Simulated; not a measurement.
# Bi monolayer: energy less the reference against strain, fitted and tested on a withheld row

System: Bi monolayer, 2 Bi in the cell. From the study “Bi monolayer: modes against biaxial strain in the plane of the sheet”.

Method: DFT PBE, scalar-relativistic, plane waves, PAW; PAW set soft_1. Settings shared by all rows: cutoff 420 eV, 9×9×1 k-mesh. Spin-orbit coupling is left out, which can matter for the heavy elements here. The starting cell was built on a prototype and not taken from a measurement. Only the zone centre was solved, so an instability at another wavevector cannot show here.

Energies are extrapolated to zero smearing, and E0 is that at rest; the cell is clamped and the atoms are relaxed.

Results; the value marked ? is withheld:

| strain (%) | energy less the reference (meV/atom) |
| --- | --- |
| -3 | 14.92 |
| -2 | 6.50 |
| -1 | 1.60 |
| 0 | 0.00 |
| 1 | 1.53 |
| 2 | ? |
| 3 | 13.29 |
| 4 | 23.20 |
| 5 | 35.62 |

Fit the rows given and predict the energy less the reference at strain = 2 %.

**Law.** Counted from rest, the energy starts with the square of the strain, and a cubic term holds the first anharmonic part. In symbols, E = c2 x² + c3 x³, x in %, with energy less the reference in meV/atom.

**Fit.** Least squares on 7 rows gives c2 = 1.5684 and c3 = -0.028988.

| strain (%) | computed | fit | computed − fit |
| --- | --- | --- | --- |
| -3 | 14.92 | 14.898 | 0.022 |
| -2 | 6.50 | 6.506 | -0.006 |
| -1 | 1.60 | 1.597 | 0.003 |
| 1 | 1.53 | 1.539 | -0.009 |
| 3 | 13.29 | 13.333 | -0.043 |
| 4 | 23.20 | 23.239 | -0.039 |
| 5 | 35.62 | 35.587 | 0.033 |

The cubic term is negative, so stretching costs less than compression of the same size.

**Prediction.** At strain = 2 % the law predicts 6.042 meV/atom. The computed value is 6.01 meV/atom, 0.032 below the prediction. The row lies between fitted rows, so this is an interpolation. The miss is about equal to the rms residual of the fit, 0.027.

Wall times in the study that this comes from, which may hold more runs than are used here (PBE, Bi, 2 atoms, k-mesh 9×9×1, cutoff 420 eV), all on 4 threads of Arm Neoverse V2, shared host:

| run | runs | wall time |
| --- | --- | --- |
| cell relaxation | 2 | 4.8 to 11 s each |
| DFPT phonons | 9 | 23 to 27 s each |
| relaxation of atoms | 8 | 6.6 to 7.1 s each |

[Hosts, paths, dates, database ids (printed as entryN), source tags and the programs' standing remarks are cut or masked in the printed files.]
